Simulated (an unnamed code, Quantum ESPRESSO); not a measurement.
## RuAl (B2): bulk modulus from a few volumes

How stiff is B2 RuAl under hydrostatic load? Each row scales the relaxed cell evenly and relaxes the atoms. The phase is followed to these pressures whether or not it stays the stable one.

Calculated with the unnamed code, PBEsol, PAW files of the set soft_1, cutoff 600 eV, Fermi–Dirac smearing 0.05 eV, k-mesh 15×15×15, no spin polarisation, no spin-orbit coupling.

Reference cell, relaxed at zero pressure with PBEsol (Pm-3m): a = 2.9757 Å, b = 2.9757 Å, c = 2.9757 Å, α = 90.00°, β = 90.00°, γ = 90.00°.

```csv
atom,x,y,z
Ru,0.5000,0.5000,0.5000
Al,0.0000,0.0000,0.0000
```

```
V (Å³/atom)    V/V0  P (GPa)  E − E0 (meV/atom)
    12.3843  0.9400   15.551               36.3
    12.6478  0.9600    9.799               15.5
    12.9113  0.9800    4.634                3.7
    13.4383  1.0200   −4.168                3.5
    13.9653  1.0600  −11.261               29.3
```

V0 = 13.1748 Å³ an atom, where the residual pressure P0 is −0.003 GPa. **Question.** Fit the Birch–Murnaghan law and give the pressure and the energy at V = 13.7018 Å³ an atom, a row left out above.

With the Eulerian strain f = ½[(V0/V)^(2/3) − 1] and F = (P − P0)/[3f(1 + 2f)^(5/2)], the third-order law is the line F = B0 + (3/2) B0 (B′ − 4) f.

```
       f  F (GPa)
 0.02106   222.10
 0.01379   221.28
 0.00678   220.43
−0.00656   218.82
−0.01905   217.07
```

A straight line through the 5 rows: the means are 0.003204 for f and 219.94 for F, Σ(Δx)² = 0.001034 and ΣΔxΔy = 0.1293, so the slope is 0.1293/0.001034 = 125.03 and the intercept 219.94 − (125.03)(0.003204) = 219.54.

Hence B0 = 219.5 GPa and B′ = 4 + (125.0)/(1.5 × 219.5) = 4.38. For the withheld volume f = −0.01290, F = 217.93 GPa and P = −7.91 GPa. The run itself gives −7.91 GPa, so the estimate misses by 0.00 GPa, a rounding's worth.

Integrating the same law gives E − E0 = (9/2) B0 V0 f²[1 + (B′ − 4) f] + P0(V0 − V), with 1 GPa Å³ = 6.2415 meV: 13.5 meV an atom. The run itself gives 13.5 meV, so the estimate misses by 0.0 meV, a rounding's worth.

The same fit over all rows at other levels or in other programs gives B0 = 220 GPa with PBEsol (Quantum ESPRESSO, GBRV).

Measured cost of this study's runs, whether or not they are used above (PBEsol, AlRu, 2 atoms, k-mesh 15×15×15), on shared hosts:

| program | run | cutoff | hardware | runs | wall time |
| --- | --- | --- | --- | --- | --- |
| unnamed code | cell relaxation | 600 eV | 4 threads of Arm Neoverse V2 | 1 | 2.8 s |
| unnamed code | relaxation of atoms | 600 eV | 4 threads of Arm Neoverse V2 | 7 | 0.81 to 1.1 s each |

[Logs are printed without paths, hosts, clocks, repeated set-up lines and the standing remarks that a program may print on its own settings, such as how far it seeks lower states.]

[This study's Quantum ESPRESSO runs used version 7.5.]
